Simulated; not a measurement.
**4-layer Ga2S2 (AB) in a perpendicular field**

Wanted: the out-of-plane response of the 4-layer Ga2S2 (AB). A positive field points along +c.

Calculated with an electronic-structure code; plane-wave DFT, PBE-D3(BJ), built-in PAW (set soft_1); PAW set soft_1.

Most raw output is cut from this account.

## 1. Set-up

The cell holds 16 atoms: 8 S and 8 Ga. Its edges and angles: a = 3.588 Å, b = 3.588 Å, c = 84.555 Å, α = 90.0°, β = 90.0°, γ = 120.0°. Regions: layer 1: Ga2S2, 4 atoms (2 S and 2 Ga); layer 2: Ga2S2, 4 atoms (2 S and 2 Ga); layer 3: Ga2S2, 4 atoms (2 S and 2 Ga); layer 4: Ga2S2, 4 atoms (2 S and 2 Ga). Vacuum lies along c.

## 2. Relaxation

The starting cell is a guess, so the in-plane lattice and the atoms are relaxed first, with the slab cut off from its images along the normal.

input.yaml reads:

```yaml
crystal:
  lattice:
    - [3.588, 0.0, 0.0]
    - [-1.794, 3.1072991488, 0.0]
    - [0.0, 0.0, 84.555006441]
  atoms:
    - { symbol: S, position: [0.3333333333, 0.6666666667, 0.3417893418] }
    - { symbol: Ga, position: [0.0, 0.0, 0.3536085805] }
    - { symbol: Ga, position: [0.0, 0.0, 0.3824655353] }
    - { symbol: S, position: [0.3333333333, 0.6666666667, 0.3942847741] }
    - { symbol: S, position: [0.6666666667, 0.3333333333, 0.4297646365] }
    - { symbol: Ga, position: [0.3333333333, 0.6666666667, 0.4415838753] }
    - { symbol: Ga, position: [0.3333333333, 0.6666666667, 0.4704408301] }
    - { symbol: S, position: [0.6666666667, 0.3333333333, 0.4822600687] }
    - { symbol: S, position: [0.3333333333, 0.6666666667, 0.5177399313] }
    - { symbol: Ga, position: [0.0, 0.0, 0.5295591699] }
    - { symbol: Ga, position: [0.0, 0.0, 0.5584161247] }
    - { symbol: S, position: [0.3333333333, 0.6666666667, 0.5702353635] }
    - { symbol: S, position: [0.6666666667, 0.3333333333, 0.6057152259] }
    - { symbol: Ga, position: [0.3333333333, 0.6666666667, 0.6175344647] }
    - { symbol: Ga, position: [0.3333333333, 0.6666666667, 0.6463914195] }
    - { symbol: S, position: [0.6666666667, 0.3333333333, 0.6582106582] }
  periodic: [true, true, false]
kpoints:
  mp_grid: { grid: [12, 12, 1] }
hamiltonian:
  xc: pbe
  dispersion: d3bj
  pseudopotentials: { kind: paw, paw: { folder: soft_1 } }
scf:
  occupations: { method: fermi_dirac, width: 0.05 }
  convergence: { dr2_threshold: 1.0e-09 }
relax:
  f_tol: 0.004
  max_steps: 90
  cell: {}
output:
  write_potential: true
  write_density: true
  volumetric_format: npy
```

Started as:

```bash
dft run input.yaml --threads 4 --pin off --max-ram 12288MiB --backend cpu --events-out ev --progress --plain --runs-dir out
```

Run time: 8.8 min. Hardware: 4 threads of Intel Xeon Platinum 8488C (Sapphire Rapids), shared host; peak memory 2.8 GiB; 34 min of CPU time.

The steps of the relaxation:

```
step  energy less that of the first step (eV)  largest force component (eV/Å)  volume (Å³)
   1                                   0.0000                          0.8334       942.70
   2                                  -0.2494                          0.1343       931.41
   3                                  -0.2912                          0.0694       944.82
   4                                  -0.2827                          0.0696       949.84
   5                                  -0.2974                          0.0191       945.05
   6                                  -0.2982                          0.0069       945.41
   7                                  -0.2983                          0.0046       945.16
   8                                  -0.2983                          0.0024       944.89
  9*                                  -0.2985                          0.0024       944.89
```

Relaxation steps marked * repeat the geometry before them on a plane-wave basis chosen anew for their cell, so energy and pressure can jump there. Relaxation step 4 was tried and not accepted.

Forces are held to the 6 operations that the run works with; a distortion that breaks them can't arise in this run.

```
cell as run  before  after  change
      a (Å)   3.588  3.592  +0.1 %
      b (Å)   3.588  3.592  +0.1 %
```

The atoms that moved most (Å, along periodic axes as changes of fractional coordinates times the final cell, across vacuum about the mean position):

```
atom     dx     dy      dz  length
  S1  0.000  0.000  -0.477   0.477
 S16  0.000  0.000   0.477   0.477
 Ga2  0.000  0.000  -0.384   0.384
Ga15  0.000  0.000   0.384   0.384
 Ga3  0.000  0.000  -0.375   0.375
Ga14  0.000  0.000   0.375   0.375
  S4  0.000  0.000  -0.287   0.287
 S13  0.000  0.000   0.286   0.286
```

The lattice constant a goes from 3.588 to 3.592 Å.

## 3. Atoms held, field 0

A sawtooth potential applies the field, turning back in the middle of the vacuum. With the dipole correction the typed value is the field outside the slab. The induced dipole is small, so the SCF threshold is tight.

The cell differs from the one that the last finished run ended in (c 84.555 → 45.709 Å).

input.yaml reads:

```yaml
crystal:
  lattice:
    - [3.5921574336, 0.0, 0.0]
    - [-1.7960787168, 3.1108995919, 0.0]
    - [0.0, 0.0, 45.7092115917]
  atoms:
    - { symbol: S, position: [0.3333333333, 0.6666666667, 0.1968968548] }
    - { symbol: Ga, position: [0.0, 0.0, 0.2207928343] }
    - { symbol: Ga, position: [0.0, 0.0, 0.2743780253] }
    - { symbol: S, position: [0.3333333333, 0.6666666667, 0.2981698166] }
    - { symbol: S, position: [0.6666666667, 0.3333333333, 0.3653808469] }
    - { symbol: Ga, position: [0.3333333333, 0.6666666667, 0.3891722357] }
    - { symbol: Ga, position: [0.3333333333, 0.6666666667, 0.4427186384] }
    - { symbol: S, position: [0.6666666667, 0.3333333333, 0.4665078203] }
    - { symbol: S, position: [0.3333333333, 0.6666666667, 0.5335123812] }
    - { symbol: Ga, position: [0.0, 0.0, 0.5572890499] }
    - { symbol: Ga, position: [0.0, 0.0, 0.6108410536] }
    - { symbol: S, position: [0.3333333333, 0.6666666667, 0.6346202625] }
    - { symbol: S, position: [0.6666666667, 0.3333333333, 0.7018207301] }
    - { symbol: Ga, position: [0.3333333333, 0.6666666667, 0.7256249061] }
    - { symbol: Ga, position: [0.3333333333, 0.6666666667, 0.7792075543] }
    - { symbol: S, position: [0.6666666667, 0.3333333333, 0.8031031452] }
kpoints:
  mp_grid: { grid: [18, 18, 1] }
  band_path:
    path: [[0, 0, 0], [0.5, 0, 0], [0.33333333, 0.33333333, 0], [0, 0, 0]]
    npoints: 16
hamiltonian:
  xc: pbe
  dispersion: d3bj
  pseudopotentials: { kind: paw, paw: { folder: soft_1 } }
scf:
  occupations: { method: fermi_dirac, width: 0.02585 }
  convergence: { dr2_threshold: 1.0e-10 }
efield:
  axis: 3
  dipole_correction: true
  ramp_position: 0.97
  ramp_width: 0.06
  amplitude: 0
output:
  dos: { projected: true, e_range: [-6, 5] }
  write_potential: true
  write_density: true
  volumetric_format: npy
  elf: true
```

Run time: 2.4 min. Hardware: 4 threads; peak memory 2.6 GiB; 9.4 min of CPU time.

Numbers from this step:

```
gap on the k-mesh                  : 1.764 eV
dipole along the normal            : 8.64e-4 e·Å
gap along the path                 : 1.762 eV
smallest direct gap along the path : 1.840 eV
ionisation energy, upper face      : 5.689 eV
electron affinity, upper face      : 3.927 eV
gap, the smaller of path and mesh  : 1.762 eV
```

Running mean over a fixed 2.7 Å (it still follows the layers) of the planar mean; the ramp of the sawtooth is left out. The electron's electrostatic potential energy less the Fermi level by z:

```
z (Å)  electron's electrostatic potential energy less the Fermi level (eV)
    4                                                                 4.82
    5                                                                 4.82
    6                                                                 4.79
    7                                                                 4.14
    8                                                              0.00743
    9                                                                -2.64
   10                                                                -3.00
   11                                                               -0.272
   12                                                                -1.29
   13                                                                -3.52
   14                                                                -2.23
   15                                                                0.236
   16                                                                -1.57
   17                                                                -3.19
   18                                                                -2.23
   19                                                               0.0243
   20                                                                -2.16
   21                                                                -3.23
   22                                                                -1.65
   23                                                                0.210
   24                                                                -2.21
   25                                                                -3.52
   26                                                                -1.34
   27                                                               -0.268
   28                                                                -3.01
   29                                                                -2.71
   30                                                               -0.600
   31                                                               -0.323
   32                                                                -2.61
   33                                                                -3.22
   34                                                               -0.471
   35                                                                -1.05
   36                                                                -3.48
   37                                                                -2.25
   38                                                                 1.45
   39                                                                 4.53
   40                                                                 4.79
   41                                                                 4.80
```

The density of states has structure finer than the step of the table below, so its rows give means over 0.25 eV, whole bins alone (the curve runs from -6 to 2.85 eV). Peaks (eV: height): -4.950: 19.4, -4.620: 14.9, -3.850: 19.7, -3.440: 18.1, -3.220: 22.7, -3.080: 24.0, 2.330: 18.7.

Density of states against energy, zero at the Fermi level of the run, which the smearing sets inside the gap; means over each step:

```
energy (eV)  density of states (states/eV a cell)
      -5.75                                  1.59
      -5.50                                  3.03
      -5.25                                  5.71
      -5.00                                  11.7
      -4.75                                  12.5
      -4.50                                  8.53
      -4.25                                  8.08
      -4.00                                  12.4
      -3.75                                  14.8
      -3.50                                  15.4
      -3.25                                  17.8
      -3.00                                  14.2
      -2.75                                  8.59
      -2.50                                  11.9
      -2.25                                  6.19
      -2.00                                  4.25
      -1.75                                  6.08
      -1.50                                  3.57
      -1.25                                  2.05
      -1.00                                  1.06
      -0.75                                0.0201
      -0.50                                     0
      -0.25                                     0
       0.00                                     0
       0.25                                     0
       0.50                                     0
       0.75                                0.0120
       1.00                                  2.02
       1.25                                  5.65
       1.50                                  11.4
       1.75                                  9.89
       2.00                                  11.1
       2.25                                  13.8
       2.50                                  7.75
```

Projected DOS per atom over height of the atomic layer and energy from the Fermi level. Layers: S Ga Ga S S Ga Ga S S Ga Ga S S Ga Ga S from below.

Ten even steps from '_' (0.00 states/eV) to '@' (1.98 states/eV), each cell a mean:
```
__....____....____....____....__
::====::::====::::====::::====::
::----::::----::::----::::----::
::----::::----::::----::::----::
____..____....____....____..____
________________________________
________________________________
________________________________
________________________________
________________________________
..____....______..____....____..
::....::::....::::....::::....::
::....::........::....::......::
==::::====::::====::::====::::==
**....****....****....****..__++
@@....%%%%....%%%%....%%%%....@@
##::..****..::****::..****..::##
==....====....====....====....==
==::::==--....====::::====::::==
--::::==++::::====::::==++::::--
..____....____....____....____..
________________________________
```
Columns: height of the atomic layer (Å) from 9 to 36.7 (not evenly spaced); rows upwards: energy from the Fermi level (eV) from -5.96 to 2.86.

Electronic bands along the path, in eV, zero at the Fermi level of the run, which the smearing sets inside the gap:

```
  point  band 73  band 74  band 75  band 76  band 77  band 78  band 79  band 80
      Γ    -2.07    -1.72    -1.28    -0.89     0.95     1.14     1.37     1.53
halfway    -1.75    -1.60    -1.45    -1.35     1.65     1.70     1.79     1.89
      M    -2.75    -2.68    -2.58    -2.53     0.88     0.91     1.02     1.12
halfway    -2.67    -2.63    -2.61    -2.57     1.43     1.47     1.51     1.53
      K    -2.83    -2.82    -2.75    -2.64     1.19     1.25     1.29     1.31
halfway    -1.73    -1.64    -1.55    -1.50     2.23     2.26     2.31     2.33
      Γ    -2.07    -1.72    -1.28    -0.89     0.95     1.14     1.37     1.53
```

ELF in the ca plane at fractional y = 0.667, with atoms of S and Ga within 0.2 Å of it. It is the smooth field of the valence electrons, not physical close to the nuclei.

Ten even steps from '0' (0.00) to '9' (0.93), each cell a mean:
```
00000000000000000011233222454322232100046777
00000000000000000000112223455322221000157777
00000000000000000134555322343223455420035776
00000000000000014688888742111236888873002444
00000000000000136899758852000257866997100122
00000000000000247999204762000257501898200111
00000000000000147999416862000258723898200112
00000000000000125799888752101247888985001232
00000000000000002467777532222234677751014565
```
Columns run along c (16.0 Å, from fractional 0.03 to 0.38 of the cell), rows up along a (3.6 Å). Atoms in or near the plane, at fractional coordinates: S at (0.20, 0.33), S at (0.30, 0.33).

Valence density in the ca plane at fractional y = 0.667, with atoms of S and Ga within 0.2 Å of it. It is the smooth field of the valence electrons, not physical close to the nuclei.

Ten even steps from '0' (0.0 e/Å³) to '9' (1.1 e/Å³), each cell a mean:
```
00000000000000000000111211111112111000001233
00000000000000000000011221111122110000001233
00000000000000000001122211000112221100001223
00000000000000000013565311000013465310000122
00000000000000000137999520000014899841000014
00000000000000000149638620000025935961000029
00000000000000000149869620000025977951000027
00000000000000000025887421000013788520000113
00000000000000000001333211000112333210001122
```
Columns run along c (16.0 Å, from fractional 0.03 to 0.38 of the cell), rows up along a (3.6 Å). Atoms in or near the plane, at fractional coordinates: S at (0.20, 0.33), S at (0.30, 0.33).

Electrostatic potential energy in the ca plane at fractional y = 0.667, with atoms of S and Ga within 0.2 Å of it. With pseudopotentials it is smooth inside the atoms' cores, unlike the true potential.

Ten even steps from '0' (-36 eV) to '9' (8 eV), each cell a mean:
```
99999999999999999999998778898877889999999888
99999999999999999999998778898877889999999888
99999999999999999999988888899888889999999888
99999999999999999998667889999988766899999987
99999999999999999984002689999997300389999986
99999999999999999971010589999986011069999977
99999999999999999972000589999986100179999977
99999999999999999996325789999998522689999986
99999999999999999999888888999888888899999988
```
Columns run along c (16.0 Å, from fractional 0.03 to 0.38 of the cell; values clipped at the 3rd and 97th percentile), rows up along a (3.6 Å). Atoms in or near the plane, at fractional coordinates: S at (0.20, 0.33), S at (0.30, 0.33).

The gap is 1.76 eV, with the valence edge 5.69 eV and the conduction edge 3.93 eV under the upper vacuum level.

## 4. Single point, field 0.1 V/Å

input.yaml, as its differences from that of step 3:

```diff
@@ -39,5 +39,4 @@
   ramp_width: 0.06
-  amplitude: 0
+  amplitude: 0.1
 output:
-  dos: { projected: true, e_range: [-6, 5] }
   write_potential: true
@@ -45,2 +44 @@
   volumetric_format: npy
-  elf: true
```

It took 2.3 min on 4 threads; peak memory 2.5 GiB.

The dipole is 0.157 e·Å, and the gap 1.629 eV.

## 5. Single point, field -0.1 V/Å

input.yaml, as its differences from that of step 4:

```diff
@@ -39,3 +39,3 @@
   ramp_width: 0.06
-  amplitude: 0.1
+  amplitude: -0.1
 output:
```

Run time: 2.2 min. Hardware: 4 threads; peak memory 2.5 GiB; 8.4 min of CPU time.

The dipole is -0.155 e·Å, and the gap 1.625 eV.

## 6. Single point, field 0.2 V/Å

input.yaml, as its differences from that of step 5:

```diff
@@ -39,3 +39,3 @@
   ramp_width: 0.06
-  amplitude: -0.1
+  amplitude: 0.2
 output:
```

Elapsed: 2 min, on 4 threads; peak memory 2.5 GiB; 7.9 min of CPU time.

The dipole is 0.313 e·Å, and the gap 1.358 eV.

[end of part 1 of 2]

[Logs are printed without paths, hosts, clocks, repeated set-up lines and the standing remarks that a program may print on its own settings, such as how far it seeks lower states.]

[Hosts, paths, dates, database ids (printed as entryN), source tags and the programs' standing remarks are cut or masked in the printed files.]

[Maps of the electrostatic potential energy from the program leave out the sawtooth potential of an applied field or a dipole correction, so their vacuum need not be flat; planar profiles and work functions include it.]
